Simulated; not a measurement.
Records of electronic-structure calculations.

### The perfect V wire along [111], 14 atoms a period

The cell holds 14 atoms: 14 V. Cell: a = 13.143 Å, b = 15.345 Å, c = 2.466 Å, α = 90.0°, β = 90.0°, γ = 90.0°. Vacuum lies along a and b. The structure's axis is c.

* method: DFT PBE, plane waves, PAW; relaxation of a wire's period; PAW set soft_1 (and 1 further level or step)
* program: unnamed code
* settings of one run: cutoff 420 eV, 1×1×31 k-mesh, Fermi-Dirac occupations, smearing width 0.05 eV, PAW set soft 1
* cost: 2 runs, 4.4 min in all on 4 threads of Arm Neoverse V2, shared host (the runs of this entry)
* notes: This run has no spin polarisation, although V can carry a moment. Values taken over the cell’s volume include its vacuum.
* cell length, PBE: 2.466 Å
* ballistic conductance by band crossings, a lower bound, PBE: 7 G₀

Under PBE the cell's length is 2.47 Å, and the bands cross the Fermi level 7 times between Γ and Z, which gives a perfect wire at least 7 G₀ (opposite crossings within one step of the path cancel in such a count). No spin was allowed, though thin wires with open d shells can turn magnetic.

[Hosts, paths, dates, database ids (printed as entryN), source tags and the programs' standing remarks are cut or masked in the printed files.]
